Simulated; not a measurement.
```
! title: Y2CF2 MXene bilayer (AA) in a perpendicular field
! method: plane-wave DFT, PBE-D3(BJ), built-in PAW (and 3 further levels or steps)
! program: unnamed code
! settings of one run: cutoff 420 eV, 18×18×1 k-mesh, smearing width 0.02585 eV, 2 layers, stack Y2CF2 MXene bilayer (AA)
! cost: 12 runs, 7.3 min in all on 4 threads of Intel Xeon 6975P-C (Granite Rapids), shared host (the runs of this entry)
! notes: The program’s warnings: xc potential rough in thin density. Semilocal functionals give gaps that are too small, and excitons are not included. The field series itself is without spin-orbit coupling. The MXene’s terminations sit over the metal atoms of its far layer; the site over carbon or nitrogen, which some compounds prefer, was not run.
! gap without field: 1.12 eV
! ionisation energy, upper face: 4.25 eV
! electron affinity, upper face: 3.13 eV
! equivalent conductor thickness, atoms held: 10.2 Å
! equivalent conductor thickness, atoms relaxed: 12.5 Å
CELL_PARAMETERS angstrom
3.59091 0.00000 0.00000
-1.79545 3.10982 0.00000
0.00000 0.00000 29.55769
ATOMIC_POSITIONS crystal
F 0.33333 0.66667 0.30449
Y 0.66667 0.33333 0.34373
C 0.00000 0.00000 0.38993
Y 0.33333 0.66667 0.43595
F 0.66667 0.33333 0.47402
F 0.33333 0.66667 0.52598
Y 0.66667 0.33333 0.56405
C 0.00000 0.00000 0.61007
Y 0.33333 0.66667 0.65627
F 0.66667 0.33333 0.69551
```

[Logs are printed without paths, hosts, clocks, repeated set-up lines and the standing remarks that a program may print on its own settings, such as how far it seeks lower states.]

[Hosts, paths, dates, database ids (printed as entryN), source tags and the programs' standing remarks are cut or masked in the printed files.]

[Maps of the electrostatic potential energy from the program leave out the sawtooth potential of an applied field or a dipole correction, so their vacuum need not be flat; planar profiles and work functions include it.]
